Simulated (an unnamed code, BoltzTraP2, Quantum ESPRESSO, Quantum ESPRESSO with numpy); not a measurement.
# Quantum ESPRESSO and the unnamed code on the carriers of CsH (invented, NiAs type), part 2 of 4

Wanted: the same band-edge quantities of CsH (invented, NiAs type) from two programs at one cell.

Quantum ESPRESSO 7.5 and the unnamed code; DFT PBEsol, scalar-relativistic, plane waves, PseudoDojo norm-conserving pseudopotentials.

So far. Step 2 (Ground state, Quantum ESPRESSO): At this level the gap is 2.00 eV on the k-mesh of the self-consistent run, which can miss the band edges.

## Step 3: Bands over the whole zone, Quantum ESPRESSO

A mesh of 18×18×8 points at fixed density shows where the extrema lie and feeds the interpolation.

The input, nscf.in:

```
&control
  verbosity = 'high'
   calculation = 'nscf'
   prefix = 'x'
   outdir = './tmp'
   pseudo_dir = './pseudo'
/
&system
  nbnd = 20
   ibrav = 0
   nat = 4
   ntyp = 2
   ecutwfc = 72.0
   occupations = 'fixed'
/
&electrons
  diago_full_acc = .true.
  diago_thr_init = 1.0d-9
   conv_thr = 1.0d-12
   mixing_beta = 0.7
   electron_maxstep = 100
/
ATOMIC_SPECIES
 Cs    132.9055  Cs.upf
 H       1.0080  H.upf
CELL_PARAMETERS angstrom
     4.279858540    0.000000000    0.000000000
    -2.139929270    3.706466221    0.000000000
     0.000000000    0.000000000    7.678451730
ATOMIC_POSITIONS crystal
 Cs     0.000000000   0.000000000   0.000000000
 Cs     0.000000000   0.000000000   0.500000000
 H      0.333333333   0.666666667   0.250000000
 H      0.666666667   0.333333333   0.750000000
K_POINTS automatic
 18 18 8 0 0 0
```

Command:

```bash
OMP_NUM_THREADS=1 mpirun -n 4 pw.x -nk 4 -in nscf.in > nscf.out
```

Log:

```text
[banner, memory and clock lines left out]
Program PWSCF v.7.5

     Atomic positions and unit cell read from directory:
     ./tmp/x.save/

     Message from routine setup:
     using ibrav=0 with symmetry is DISCOURAGED, use correct ibrav instead

     G-vector sticks info

     bravais-lattice index     =            0
     lattice parameter (alat)  =       8.0878  a.u.
     unit-cell volume          =     821.9771 (a.u.)^3
     number of atoms/cell      =            4
     number of atomic types    =            2
     number of electrons       =        20.00
     number of Kohn-Sham states=           20
     kinetic-energy cutoff     =      72.0000  Ry
     charge density cutoff     =     288.0000  Ry
     Exchange-correlation= PBESOL
                           (   1   4  10   8   0   0   0)

     celldm(1)=   8.087760  celldm(2)=   0.000000  celldm(3)=   0.000000
     celldm(4)=   0.000000  celldm(5)=   0.000000  celldm(6)=   0.000000

     crystal axes: (cart. coord. in units of alat)
               a(1) = (   1.000000   0.000000   0.000000 )
               a(2) = (  -0.500000   0.866025   0.000000 )
               a(3) = (   0.000000   0.000000   1.794090 )

     reciprocal axes: (cart. coord. in units 2 pi/alat)
               b(1) = (  1.000000  0.577350 -0.000000 )
               b(2) = (  0.000000  1.154701  0.000000 )
               b(3) = (  0.000000 -0.000000  0.557386 )

     PseudoPot. # 1 for Cs read from file:
     ./pseudo/Cs.upf
     Pseudo is Norm-conserving + core correction, Zval =  9.0
     Using radial grid of 2384 points,  8 beta functions with:
                l(1) =   0
                l(2) =   0
                l(3) =   1
                l(4) =   1
                l(5) =   2
                l(6) =   2
                l(7) =   3
                l(8) =   3

     PseudoPot. # 2 for H  read from file:
     ./pseudo/H.upf
     Pseudo is Norm-conserving, Zval =  1.0
     Using radial grid of 1180 points,  3 beta functions with:
                l(1) =   0
                l(2) =   0
                l(3) =   1

     atomic species   valence    mass     pseudopotential
     Cs                9.00   132.90550     Cs( 1.00)
     H                 1.00     1.00800     H ( 1.00)

     24 Sym. Ops., with inversion, found (12 have fractional translation)

   Cartesian axes

     site n.     atom                  positions (alat units)
         1        Cs     tau(   1) = (   0.0000000   0.0000000   0.0000000  )
         2        Cs     tau(   2) = (   0.0000000   0.0000000   0.8970450  )
         3        H      tau(   3) = (  -0.0000000   0.5773503   0.4485225  )
         4        H      tau(   4) = (   0.5000000   0.2886751   1.3455676  )

   Crystallographic axes

     site n.     atom                  positions (cryst. coord.)
         1        Cs     tau(   1) = (  0.0000000  0.0000000  0.0000000  )
         2        Cs     tau(   2) = (  0.0000000  0.0000000  0.5000000  )
         3        H      tau(   3) = (  0.3333333  0.6666667  0.2500000  )
         4        H      tau(   4) = (  0.6666667  0.3333333  0.7500000  )

     number of k points=   185
                       cart. coord. in units 2pi/alat
        k(    1) = (   0.0000000   0.0000000   0.0000000), wk =   0.0007716
        k(    2) = (   0.0000000   0.0000000   0.0696732), wk =   0.0015432
        k(    3) = (   0.0000000   0.0000000   0.1393464), wk =   0.0015432
        k(    4) = (   0.0000000   0.0000000   0.2090196), wk =   0.0015432
        k(    5) = (   0.0000000   0.0000000  -0.2786928), wk =   0.0007716
        k(    6) = (   0.0000000   0.0641500   0.0000000), wk =   0.0046296
        [...]

                       cryst. coord.
        k(    1) = (   0.0000000   0.0000000   0.0000000), wk =   0.0007716
        k(    2) = (   0.0000000   0.0000000   0.1250000), wk =   0.0015432
        k(    3) = (   0.0000000   0.0000000   0.2500000), wk =   0.0015432
        k(    4) = (   0.0000000   0.0000000   0.3750000), wk =   0.0015432
        k(    5) = (   0.0000000   0.0000000  -0.5000000), wk =   0.0007716
        k(    6) = (   0.0000000   0.0555556   0.0000000), wk =   0.0046296
        [...]

     Dense  grid:    67783 G-vectors     FFT dimensions: (  45,  45,  80)

     The potential is recalculated from file :
     ./tmp/x.save/charge-density

     Starting wfcs are   12 randomized atomic wfcs +    8 random wfcs

     Band Structure Calculation
     Davidson diagonalization with overlap

     Computing kpt #:     1  of    47 on this pool

     Computing kpt #:     2  of    47 on this pool

     Computing kpt #:     3  of    47 on this pool

     Computing kpt #:     4  of    47 on this pool

     Computing kpt #:     5  of    47 on this pool

     Computing kpt #:     6  of    47 on this pool

     Computing kpt #:     7  of    47 on this pool

     Computing kpt #:     8  of    47 on this pool

     Computing kpt #:     9  of    47 on this pool

     Computing kpt #:    10  of    47 on this pool

     Computing kpt #:    11  of    47 on this pool

     Computing kpt #:    12  of    47 on this pool

     Computing kpt #:    13  of    47 on this pool

     Computing kpt #:    14  of    47 on this pool

     Computing kpt #:    15  of    47 on this pool

     Computing kpt #:    16  of    47 on this pool

[...]
Computing kpt #:    40  of    47 on this pool

     Computing kpt #:    41  of    47 on this pool

     Computing kpt #:    42  of    47 on this pool

     Computing kpt #:    43  of    47 on this pool
     c_bands:  1 eigenvalues not converged

     Computing kpt #:    44  of    47 on this pool

     Computing kpt #:    45  of    47 on this pool

     Computing kpt #:    46  of    47 on this pool

     Computing kpt #:    47  of    47 on this pool

     ethr =  1.00E-09,  avg # of iterations = 66.6

     End of band structure calculation

          k = 0.0000 0.0000 0.0000 (  8463 PWs)   bands (ev):

   -17.8691 -17.7205  -5.4435  -4.2350  -4.2350  -4.0805  -4.0805  -3.9567
     1.8625   3.6110   6.1883   7.1741   8.6139   8.6139   9.6052   9.6052
     9.7722   9.7722   9.9639  10.6191

          k = 0.0000 0.0000 0.0697 (  8415 PWs)   bands (ev):

   -17.8637 -17.7264  -5.3966  -4.2293  -4.2293  -4.0866  -4.0866  -4.0275
     1.9283   3.5217   6.2961   7.2340   8.6416   8.6416   9.5495   9.5495
     9.8397   9.8397   9.8815  10.6333

          k = 0.0000 0.0000 0.1393 (  8421 PWs)   bands (ev):

   -17.8480 -17.7429  -5.2600  -4.2203  -4.2130  -4.2130  -4.1038  -4.1038
     2.1097   3.2930   6.5724   7.3623   8.7232   8.7232   9.4045   9.4045
     9.7452  10.0405  10.0405  10.6358

          k = 0.0000 0.0000 0.2090 (  8457 PWs)   bands (ev):

   -17.8243 -17.7675  -5.0464  -4.4880  -4.1884  -4.1884  -4.1293  -4.1293
     2.3710   2.9945   6.9222   7.4066   8.8534   8.8534   9.2155   9.2155
     9.7810  10.3692  10.3692  10.4811

     [... levels at further points cut ...]
          k = 0.3333 0.5774-0.2787 (  8526 PWs)   bands (ev):

   -17.6915 -17.6915  -4.8345  -4.8345  -4.7937  -4.7937  -4.5354  -4.5354
     3.1296   3.1296   7.0694   7.0694   8.9760   8.9760   9.3276   9.3276
     9.5071   9.5071  11.5345  11.5345

     highest occupied, lowest unoccupied level (ev):     3.7524    5.7522

     XML data file, pseudopotentials, collected wavefunctions
```

This step gave:

```yaml
gap_on_the_band_mesh: 2.000 eV
```

## Step 4: Effective masses, Quantum ESPRESSO

Central differences along 13 directions give the curvature at each extremum. Two step lengths are used, which the caption names.

bands.in, as its differences from nscf.in of step 3:

```diff
@@ -2,3 +2,3 @@
   verbosity = 'high'
-   calculation = 'nscf'
+   calculation = 'bands'
    prefix = 'x'
@@ -34,3 +34,12 @@
  H      0.666666667   0.333333333   0.750000000
-K_POINTS automatic
- 18 18 8 0 0 0
+K_POINTS crystal
+ 212
+   0.000000000 -0.500000000  0.000000000 1
+   0.027246426 -0.513623213  0.000000000 1
+   0.000000000 -0.476403903  0.000000000 1
+   0.000000000 -0.500000000  0.048882542 1
+   0.019266132 -0.492948106  0.000000000 1
+   0.019266132 -0.526318026  0.000000000 1
+   0.019266132 -0.509633066  0.034565177 1
+   0.019266132 -0.509633066 -0.034565177 1
+      [... 204 more points cut here ...]
```

Command:

```bash
OMP_NUM_THREADS=1 mpirun -n 4 pw.x -nk 4 -in bands.in > bands.out
```

Log:

```text
[banner, memory and clock lines left out]
Program PWSCF v.7.5

     Atomic positions and unit cell read from directory:
     ./tmp/x.save/

     Message from routine setup:
     using ibrav=0 with symmetry is DISCOURAGED, use correct ibrav instead

     G-vector sticks info

     bravais-lattice index     =            0
     lattice parameter (alat)  =       8.0878  a.u.
     unit-cell volume          =     821.9771 (a.u.)^3
     number of atoms/cell      =            4
     number of atomic types    =            2
     number of electrons       =        20.00
     number of Kohn-Sham states=           20
     kinetic-energy cutoff     =      72.0000  Ry
     charge density cutoff     =     288.0000  Ry
     Exchange-correlation= PBESOL
                           (   1   4  10   8   0   0   0)

     celldm(1)=   8.087760  celldm(2)=   0.000000  celldm(3)=   0.000000
     celldm(4)=   0.000000  celldm(5)=   0.000000  celldm(6)=   0.000000

     crystal axes: (cart. coord. in units of alat)
               a(1) = (   1.000000   0.000000   0.000000 )
               a(2) = (  -0.500000   0.866025   0.000000 )
               a(3) = (   0.000000   0.000000   1.794090 )

     reciprocal axes: (cart. coord. in units 2 pi/alat)
               b(1) = (  1.000000  0.577350 -0.000000 )
               b(2) = (  0.000000  1.154701  0.000000 )
               b(3) = (  0.000000 -0.000000  0.557386 )

     PseudoPot. # 1 for Cs read from file:
     ./pseudo/Cs.upf
     Pseudo is Norm-conserving + core correction, Zval =  9.0
     Using radial grid of 2384 points,  8 beta functions with:
                l(1) =   0
                l(2) =   0
                l(3) =   1
                l(4) =   1
                l(5) =   2
                l(6) =   2
                l(7) =   3
                l(8) =   3

     PseudoPot. # 2 for H  read from file:
     ./pseudo/H.upf
     Pseudo is Norm-conserving, Zval =  1.0
     Using radial grid of 1180 points,  3 beta functions with:
                l(1) =   0
                l(2) =   0
                l(3) =   1

     atomic species   valence    mass     pseudopotential
     Cs                9.00   132.90550     Cs( 1.00)
     H                 1.00     1.00800     H ( 1.00)

     24 Sym. Ops., with inversion, found (12 have fractional translation)

   Cartesian axes

     site n.     atom                  positions (alat units)
         1        Cs     tau(   1) = (   0.0000000   0.0000000   0.0000000  )
         2        Cs     tau(   2) = (   0.0000000   0.0000000   0.8970450  )
         3        H      tau(   3) = (  -0.0000000   0.5773503   0.4485225  )
         4        H      tau(   4) = (   0.5000000   0.2886751   1.3455676  )

   Crystallographic axes

     site n.     atom                  positions (cryst. coord.)
         1        Cs     tau(   1) = (  0.0000000  0.0000000  0.0000000  )
         2        Cs     tau(   2) = (  0.0000000  0.0000000  0.5000000  )
         3        H      tau(   3) = (  0.3333333  0.6666667  0.2500000  )
         4        H      tau(   4) = (  0.6666667  0.3333333  0.7500000  )

     number of k points=   212
                       cart. coord. in units 2pi/alat
        k(    1) = (   0.0000000  -0.5773503   0.0000000), wk =   0.0094340
        k(    2) = (   0.0272464  -0.5773503   0.0000000), wk =   0.0094340
        k(    3) = (   0.0000000  -0.5501038   0.0000000), wk =   0.0094340
        k(    4) = (   0.0000000  -0.5773503   0.0272464), wk =   0.0094340
        k(    5) = (   0.0192661  -0.5580841   0.0000000), wk =   0.0094340
        k(    6) = (   0.0192661  -0.5966164   0.0000000), wk =   0.0094340
        [...]

                       cryst. coord.
        k(    1) = (   0.0000000  -0.5000000   0.0000000), wk =   0.0094340
        k(    2) = (   0.0272464  -0.5136232   0.0000000), wk =   0.0094340
        k(    3) = (   0.0000000  -0.4764039   0.0000000), wk =   0.0094340
        k(    4) = (   0.0000000  -0.5000000   0.0488825), wk =   0.0094340
        k(    5) = (   0.0192661  -0.4929481   0.0000000), wk =   0.0094340
        k(    6) = (   0.0192661  -0.5263180   0.0000000), wk =   0.0094340
        [...]

     Dense  grid:    67783 G-vectors     FFT dimensions: (  45,  45,  80)

     The potential is recalculated from file :
     ./tmp/x.save/charge-density

     Starting wfcs are   12 randomized atomic wfcs +    8 random wfcs

     Band Structure Calculation
     Davidson diagonalization with overlap

     Computing kpt #:     1  of    53 on this pool

     Computing kpt #:     2  of    53 on this pool

     Computing kpt #:     3  of    53 on this pool

     Computing kpt #:     4  of    53 on this pool
     c_bands:  1 eigenvalues not converged

     Computing kpt #:     5  of    53 on this pool

     Computing kpt #:     6  of    53 on this pool

     Computing kpt #:     7  of    53 on this pool

     Computing kpt #:     8  of    53 on this pool

     Computing kpt #:     9  of    53 on this pool

     Computing kpt #:    10  of    53 on this pool

     Computing kpt #:    11  of    53 on this pool

     Computing kpt #:    12  of    53 on this pool

     Computing kpt #:    13  of    53 on this pool

     Computing kpt #:    14  of    53 on this pool

     Computing kpt #:    15  of    53 on this pool

     Computing kpt #:    16  of    53 on this pool

[...]
c_bands:  1 eigenvalues not converged

[...]
c_bands:  1 eigenvalues not converged

[...]
c_bands:  1 eigenvalues not converged

[...]
Computing kpt #:    46  of    53 on this pool

     Computing kpt #:    47  of    53 on this pool

     Computing kpt #:    48  of    53 on this pool

     Computing kpt #:    49  of    53 on this pool

     Computing kpt #:    50  of    53 on this pool

     Computing kpt #:    51  of    53 on this pool

     Computing kpt #:    52  of    53 on this pool

     Computing kpt #:    53  of    53 on this pool

     ethr =  1.00E-09,  avg # of iterations = 64.5

     End of band structure calculation

          k = 0.0000-0.5774 0.0000 (  8480 PWs)   bands (ev):

   -17.7725 -17.6317  -5.2409  -5.1616  -4.9230  -4.4495  -4.2748  -3.8460
     2.4044   3.7524   5.7522   7.1592   7.5930   8.6096   9.0683  10.1981
    10.9551  11.8312  12.2500  12.3554

          k = 0.0272-0.5774 0.0000 (  8492 PWs)   bands (ev):

   -17.7723 -17.6316  -5.2388  -5.1610  -4.9211  -4.4549  -4.2791  -3.8458
     2.4109   3.7455   5.7640   7.1764   7.5942   8.5103   9.1814  10.2025
    10.9173  11.7362  12.3245  12.3297

          k = 0.0000-0.5501 0.0000 (  8490 PWs)   bands (ev):

   -17.7731 -17.6322  -5.2369  -5.1625  -4.9189  -4.4484  -4.2738  -3.8467
     2.4091   3.7399   5.7684   7.1637   7.5934   8.6139   9.0676  10.2054
    10.9046  11.8173  12.1225  12.3581

          k = 0.0000-0.5774 0.0272 (  8482 PWs)   bands (ev):

   -17.7717 -17.6326  -5.2386  -5.1554  -4.9250  -4.4486  -4.2758  -3.8554
     2.4115   3.7426   5.7614   7.1561   7.6121   8.6202   9.0603  10.2105
    10.9344  11.8352  12.0144  12.5847

     [... levels at further points cut ...]
          k = 0.0118-0.0118-0.0118 (  8448 PWs)   bands (ev):

   -17.8688 -17.7205  -5.4416  -4.2373  -4.2353  -4.0827  -4.0811  -3.9585
     1.8679   3.6058   6.1967   7.1784   8.6059   8.6186   9.5955   9.6075
     9.7657   9.7703   9.9536  10.6420

     XML data file, pseudopotentials, collected wavefunctions
```

Numbers from this step:

- gap: 2.000 eV
- least direct gap at the extrema: 2.000 eV

Principal masses from central differences at 0.008 and 0.03 1/Å; none where several bands meet, where no mass tensor could be fitted or where the gap at the point is too small for a parabola; 0.04 and 0.08 1/Å away from Γ, where the plane-wave count jumps with k. Band extrema:

```csv
band,point,k1,k2,k3,valleys in the zone,degeneracy,E - E_VBM (eV),direct gap there (eV),m1 (m_e),m2 (m_e),m3 (m_e),DOS mass of one valley (m_e),conductivity mass (m_e),non-parabolicity (1/eV)
conduction,M,0,-0.5,0,3,1,2,2,0.377,0.518,0.663,0.506,0.492,-
conduction,Γ,0,0,0,1,1,2.436,2.577,0.354,0.437,0.437,0.407,0.405,-
valence,M,0,-0.5,0,3,1,0,2,0.487,0.623,0.883,0.645,0.626,-
valence,Γ,0,0,0,1,1,-0.1414,2.577,0.427,0.879,0.879,0.691,0.65,-
```

Cartesian directions of the cell. Directional masses, by row:

| band | point | branch from the edge | offset from the edge (eV) | m along 100 (m_e) | m along 010 (m_e) | m along 001 (m_e) | m along 110 (m_e) | m along 101 (m_e) | m along 011 (m_e) | m along 111 (m_e) |
| --- | --- | --- | --- | --- | --- | --- | --- | --- | --- | --- |
| conduction | M | 1 | 0 | 0.518 | 0.376 | 0.663 | 0.436 | 0.581 | 0.481 | 0.492 |
| conduction | Γ | 1 | 0 | 0.437 | 0.436 | 0.354 | 0.437 | 0.391 | 0.391 | 0.405 |
| valence | M | 1 | 0 | 0.882 | 0.487 | 0.621 | 0.627 | 0.731 | 0.548 | 0.627 |
| valence | Γ | 1 | 0 | 0.879 | 0.878 | 0.427 | 0.879 | 0.574 | 0.574 | 0.651 |

The refined gap is 2.000 eV, within a few meV of the value on the ground-state mesh. Spin–orbit coupling is left out, and with these heavy atoms it can move the edges and change the masses.

## Step 5: Transport from the interpolated bands, Quantum ESPRESSO

The bands are interpolated by star functions and summed on a fine mesh. With rigid bands and one relaxation time τ, the Seebeck coefficient is free of τ and the conductivities scale with it.

This step: DFT PBEsol, scalar-relativistic, plane waves, PseudoDojo norm-conserving pseudopotentials (Quantum ESPRESSO with numpy post-processing).

This step gave:

| Property | Result |
| --- | --- |
| hole density-of-states mass at 300 K | 1.42 m_e, all valleys |
| electron density-of-states mass at 300 K | 1.09 m_e, all valleys; rough where light |
| gap used | 2.000 eV |

Mean of the diagonal. Seebeck coefficient against n-type doping:

| n-type doping (cm^-3) | 300 K (μV/K) | 600 K (μV/K) | 900 K (μV/K) |
| --- | --- | --- | --- |
| 1.0e17 | -701 | -790 | -845 |
| 1.0e18 | -503 | -592 | -647 |
| 3.0e18 | -409 | -497 | -552 |
| 1.0e19 | -307 | -394 | -449 |
| 3.0e19 | -217 | -301 | -355 |
| 1.0e20 | -129 | -204 | -256 |
| 3.0e20 | -68.6 | -126 | -172 |
| 1.0e21 | -34.9 | -69.4 | -101 |

Mean of the diagonal. Table of Seebeck coefficient by p-type doping:

```
p-type doping (cm^-3)  300 K (μV/K)  600 K (μV/K)  900 K (μV/K)
               1.0e17           736           833           895
               1.0e18           537           635           697
               3.0e18           443           540           602
               1.0e19           341           437           499
               3.0e19           250           344           405
               1.0e20           158           246           305
               3.0e20          92.2           165           218
               1.0e21          50.4          97.8           136
```

Settings: bands on 18×18×8 points, 1205 star functions (5 a point), sums on 105×105×50; no shift of the gap.

The thermal density-of-states mass of electrons, 1.1 mₑ, agrees with 1.0 mₑ from the curvature and the valley count.

[end of part 2 of 4]

[Launcher and loader lines and one remark on files are left out of these logs.]

[Logs are printed without paths, hosts, clocks, repeated set-up lines and the standing remarks that a program may print on its own settings, such as how far it seeks lower states.]

[Hosts, paths, dates, database ids (printed as entryN), source tags and the programs' standing remarks are cut or masked in the printed files.]
